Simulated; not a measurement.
# Ionisation potential and electron affinity of WSi2N4/WSi2N4 (MoSi2N4 type bilayer)

Wanted: ionisation potential and electron affinity of WSi2N4/WSi2N4 (MoSi2N4 type bilayer) from density functionals and G0W0.

Program: an electronic-structure code. Level of theory: density functionals and G0W0, plane waves, PAW, Coulomb interaction cut off across the vacuum. Results are calculated unless marked as measured.

Most raw output is cut from this account.

### Step 1. The starting structure

The cell holds 14 atoms: 2 W, 8 N and 4 Si. Cell: a = 2.883 Å, b = 2.883 Å, c = 56.600 Å, α = 90.0°, β = 90.0°, γ = 120.0°. It derives from N4Si2W1. Regions: layer 1 (WSi2N4), 7 atoms (1 W, 4 N and 2 Si); layer 2 (WSi2N4), 7 atoms (1 W, 4 N and 2 Si). Vacuum lies along c.

Structure file:

```xyz
14
Lattice="2.8834 0.0000 0.0000 -1.4417 2.4971 0.0000 0.0000 0.0000 56.6000" Properties=species:S:1:pos:R:3
W     0.0000    0.0000   23.4350
N     0.0000    1.6647   24.6763
N     0.0000    1.6647   22.1925
Si    0.0000    1.6647   26.4097
Si    0.0000    1.6647   20.4574
N     1.4417    0.8324   26.9090
N     1.4417    0.8324   19.9498
W     1.4417    0.8324   33.1650
N     0.0000    0.0000   34.4075
N     0.0000    0.0000   31.9238
Si    0.0000    0.0000   36.1426
Si    0.0000    0.0000   30.1906
N     0.0000    1.6647   36.6502
N     0.0000    1.6647   29.6892
```

The structure was relaxed with PBEsol-D3(BJ). In the band run's own cell and settings the largest force is 0.09 eV/Å. The runs that relaxed it are not among those shown. Spin-orbit coupling is left out unless a step names it. The Coulomb interaction is cut off across the vacuum.

### Step 2. PBEsol, 9×9×1 mesh

Levels along a band path, at the cheap level, show where the edges lie and whether the meshes to come will hold them.

This step: DFT, PBEsol, plane waves, PAW; PAW set soft_1.

input.yaml reads:

```yaml
crystal:
  lattice:
    - [2.8834230409, 0.0, 0.0]
    - [-1.4417115205, 2.4971176033, 0.0]
    - [0.0, 0.0, 56.6]
  atoms:
    - { symbol: W, position: [0.0, 0.0, 0.4140451112] }
    - { symbol: "N", position: [0.3333333333, 0.6666666667, 0.435976302] }
    - { symbol: "N", position: [0.3333333333, 0.6666666667, 0.3920936218] }
    - { symbol: Si, position: [0.3333333333, 0.6666666667, 0.4666023862] }
    - { symbol: Si, position: [0.3333333333, 0.6666666667, 0.3614386527] }
    - { symbol: "N", position: [0.6666666667, 0.3333333333, 0.4754239278] }
    - { symbol: "N", position: [0.6666666667, 0.3333333333, 0.3524704008] }
    - { symbol: W, position: [0.6666666667, 0.3333333333, 0.5859537125] }
    - { symbol: "N", position: [0.0, 0.0, 0.6079062639] }
    - { symbol: "N", position: [0.0, 0.0, 0.5640249847] }
    - { symbol: Si, position: [0.0, 0.0, 0.6385613066] }
    - { symbol: Si, position: [0.0, 0.0, 0.5334027474] }
    - { symbol: "N", position: [0.3333333333, 0.6666666667, 0.6475295992] }
    - { symbol: "N", position: [0.3333333333, 0.6666666667, 0.5245443974] }
  periodic: [true, true, false]
kpoints:
  mp_grid: { grid: [9, 9, 1] }
  band_path:
    path:
      - [0, 0, 0]
      - [0.5, 0, 0]
      - [0.3333333333333, 0.3333333333333, 0]
      - [0, 0, 0]
    npoints: 10
hamiltonian:
  xc: pbesol
  pseudopotentials: { kind: paw, paw: { folder: soft_1 }, xc_functional: pbe }
scf:
  occupations: { method: fermi_dirac, width: 0.02 }
  n_extra_bands: 8
output:
  eigenvalues: true
  forces: true
  stress: true
  write_density: true
  write_potential: true
  elf: true
  volumetric_format: npy
```

The run is started by

```sh
$ dft run input.yaml --threads 3 --pin off --max-ram 92160MiB --backend cuda --events-out ev --progress --plain --runs-dir out --devices 1 --max-vram 13GiB
```

Run time: 13 s. Hardware: 1 × NVIDIA H100 80GB HBM3 (shared by 6 runs) with 3 threads of AMD EPYC 7R13 (Zen 3), shared host; peak memory 1.1 GiB; 26 s of CPU time.

This step gave:

```
filled bands                    : 42
gap                             : 1.834 eV
valence top at                  : Γ
conduction bottom at            : K
least direct gap                : 2.219 eV
cell height                     : 56.6 Å
thickness between outer atoms   : 16.70 Å
ionisation potential (top face) : 4.927 eV
electron affinity (top face)    : 3.093 eV
```

The gap is indirect, with the least direct gap 0.38 eV higher.

Planar mean of the electrostatic potential energy against height above the sheet's middle:

| height above the sheet's middle (Å) | planar mean of the electrostatic potential energy (eV) |
| --- | --- |
| -15 | 0.110 |
| -14 | 0.109 |
| -13 | 0.110 |
| -12 | 0.109 |
| -11 | 0.103 |
| -10 | -0.0546 |
| -9 | -4.79 |
| -8 | -22.6 |
| -7 | -7.09 |
| -6 | -13.7 |
| -5 | -23.6 |
| -4 | -14.9 |
| -3 | -5.89 |
| -2 | -19.1 |
| -1 | -11.4 |
| 0 | -0.802 |
| 1 | -11.6 |
| 2 | -19.3 |
| 3 | -6.11 |
| 4 | -15.2 |
| 5 | -23.8 |
| 6 | -13.9 |
| 7 | -7.31 |
| 8 | -22.8 |
| 9 | -5.01 |
| 10 | -0.274 |
| 11 | -0.116 |
| 12 | -0.110 |
| 13 | -0.110 |
| 14 | -0.110 |
| 15 | -0.110 |

### Step 3. HSE06, 9×9×1 mesh

The screened hybrid is the usual rung above semilocal functionals: a quarter of exact exchange, cut off beyond a few ångström.

This step: DFT, HSE06, plane waves, PAW; PAW set soft_1.

input.yaml: that of step 2 with these lines changed.

```diff
@@ -24,13 +24,9 @@
   band_path:
-    path:
-      - [0, 0, 0]
-      - [0.5, 0, 0]
-      - [0.3333333333333, 0.3333333333333, 0]
-      - [0, 0, 0]
-    npoints: 10
+    path: [[0.0, 0.0, 0.0], [0.5, 0.0, 0.0], [0.3333333333, 0.3333333333, 0.0]]
+    npoints: 1
 hamiltonian:
-  xc: pbesol
-  pseudopotentials: { kind: paw, paw: { folder: soft_1 }, xc_functional: pbe }
+  xc: hse06
+  pseudopotentials: { kind: paw, paw: { folder: soft_1 } }
 scf:
-  occupations: { method: fermi_dirac, width: 0.02 }
+  occupations: { method: fixed }
   n_extra_bands: 8
@@ -38,4 +34,2 @@
   eigenvalues: true
-  forces: true
-  stress: true
   write_density: true
```

Wall time 1.8 min (1 × NVIDIA H100 80GB HBM3 (shared by 6 runs) with 3 threads); peak memory 2.6 GiB.

This step gave:

```yaml
gap: 2.443 eV
valence_top_at: Γ
conduction_bottom_at: K
least_direct_gap: 2.822 eV
cell_height: 56.6 Å
thickness_between_outer_atoms: 16.70 Å
ionisation_potential_top_face: 5.360 eV
electron_affinity_top_face: 2.917 eV
exact_exchange_fraction: 0.25
```

The gap stands +0.61 eV against PBEsol.

### Step 4. G0W0@PBEsol, 284 bands, 9×9×1 mesh

Now the one-shot GW correction: screening in the RPA, then the self-energy of the levels asked for. This step takes PAW set soft_1 files.

This step: G0W0 on PBEsol, plane waves, PAW; PAW set soft_1.

input.yaml: that of step 3 with these lines changed.

```diff
@@ -23,16 +23,12 @@
   mp_grid: { grid: [9, 9, 1] }
-  band_path:
-    path: [[0.0, 0.0, 0.0], [0.5, 0.0, 0.0], [0.3333333333, 0.3333333333, 0.0]]
-    npoints: 1
 hamiltonian:
-  xc: hse06
-  pseudopotentials: { kind: paw, paw: { folder: soft_1 } }
+  xc: pbesol
+  pseudopotentials: { kind: paw, paw: { folder: soft_1 }, xc_functional: pbe }
 scf:
   occupations: { method: fixed }
-  n_extra_bands: 8
-output:
-  eigenvalues: true
-  write_density: true
-  write_potential: true
-  elf: true
-  volumetric_format: npy
+gw:
+  n_empty_bands: 242
+  ecut_chi: 41
+  qp_bands: [v4, c4]
+  qp_kpoints: band_edges
+  screening: { model: contour_deformation }
```

It took 99 s on 1 × NVIDIA H100 80GB HBM3 (shared by 6 runs) with 3 threads; peak memory 1.8 GiB.

This step gave:

- bands summed: 284
- plane waves in the screening matrix: 281
- G0W0 gap on the mesh: 2.693 eV
- k of the valence top: 0, 0, 0
- k of the conduction bottom: 0.3333, 0.3333, 0
- starting gap on the mesh: 1.834 eV
- least direct G0W0 gap on the computed points: 3.031 eV

The gap on the mesh goes from 1.83 eV to 2.69 eV, a correction of +0.86 eV. Between the two edge states, bare exchange in place of the xc potential would open the gap by 5.24 eV, and correlation takes back 4.38 eV.

### Step 5. G0W0@PBEsol, 643 bands, 9×9×1 mesh

Another rung: the empty bands reach about as high as the screening cutoff, so the two stay in balance.

input.yaml: that of step 4 with these lines changed.

```diff
@@ -28,5 +28,6 @@
   occupations: { method: fixed }
+  convergence: { dr2_threshold: 1.0e-10 }
 gw:
-  n_empty_bands: 242
-  ecut_chi: 41
+  n_empty_bands: 601
+  ecut_chi: 75.0
   qp_bands: [v4, c4]
```

It took 3.8 min on 1 × NVIDIA H100 80GB HBM3 (shared by 6 runs) with 3 threads; peak memory 3.2 GiB; 6.5 min of CPU time.

This step gave:

- bands summed: 643
- plane waves in the screening matrix: 559
- G0W0 gap on the mesh: 2.653 eV
- k of the valence top: 0, 0, 0
- k of the conduction bottom: 0.3333, 0.3333, 0
- starting gap on the mesh: 1.834 eV
- least direct G0W0 gap on the computed points: 3.017 eV

Against the run with 9×9×1 mesh, 242 empty bands, screening to 41 eV, PAW set soft_1 files, the gap moves by −0.04 eV.

### Step 6. Edges on one scale

Energies in eV below the vacuum level of the top face. Times are wall times on 1 × NVIDIA H100 80GB HBM3 (shared by 6 runs) with 3 threads of AMD EPYC 7R13 (Zen 3), shared host, good to a factor of about two.

| level | mesh | ionisation potential | electron affinity | difference | time |
| --- | --- | --- | --- | --- | --- |
| PBEsol | 9×9×1 | 4.93 | 3.09 | 1.83 | 13 s |
| HSE06 | 9×9×1 | 5.36 | 2.92 | 2.44 | 1.8 min |
| G0W0@PBEsol, 284 bands | 9×9×1 | 4.55 | 1.86 | 2.69 | 99 s |
| G0W0@PBEsol, 643 bands | 9×9×1 | 4.88 | 2.23 | 2.65 | 3.8 min |

### Step 7. Summary of results

| Property | Result |
| --- | --- |
| PBEsol | IP 4.93 eV, EA 3.09 eV |
| HSE06 | IP 5.36 eV, EA 2.92 eV |
| G0W0@PBEsol, 643 bands (short of the band limit) | IP 4.88 eV, EA 2.23 eV |
| estimated G0W0 limit | IP 5.15 eV, EA 2.53 eV |
| known limits | not at the basis limit; coarse mesh for a sheet; no spin-orbit coupling |

**Reading.** From 284 to 643 bands the ionisation potential grows by +0.33 eV while the gap changes by −0.04 eV. A line in one over the bands estimates limits of 5.15 eV and 2.53 eV. Against PBEsol, G0W0 at that limit moves the valence edge by −0.22 eV and the conduction edge by +0.57 eV. The sheet has a dipole: the vacuum levels of its two faces differ (by 0.22 eV in one of the runs), so the bottom face's values shift. Absolute G0W0 levels, the valence edge above all, usually converge more slowly with bands than the gap, and all values hold for this one mesh. The mesh in the plane is coarse for a sheet; gap and any exciton binding can still move on denser ones. The many-body steps are scalar-relativistic: spin-orbit coupling is not in them.

[Paths, hosts, dates, memory and timing lines, banners, echoed tables and standing remarks are left out of the program output.]

[Logs are printed without paths, hosts, clocks, repeated set-up lines and the standing remarks that a program may print on its own settings, such as how far it seeks lower states.]

[Runs of the session that timed out or met a known fault of the program may be left out.]

[Cells called generated may have been cut or substituted from an entry of the Crystallography Open Database or the Materials Project.]

[Hosts, paths, dates, database ids (printed as entryN), source tags and the programs' standing remarks are cut or masked in the printed files.]
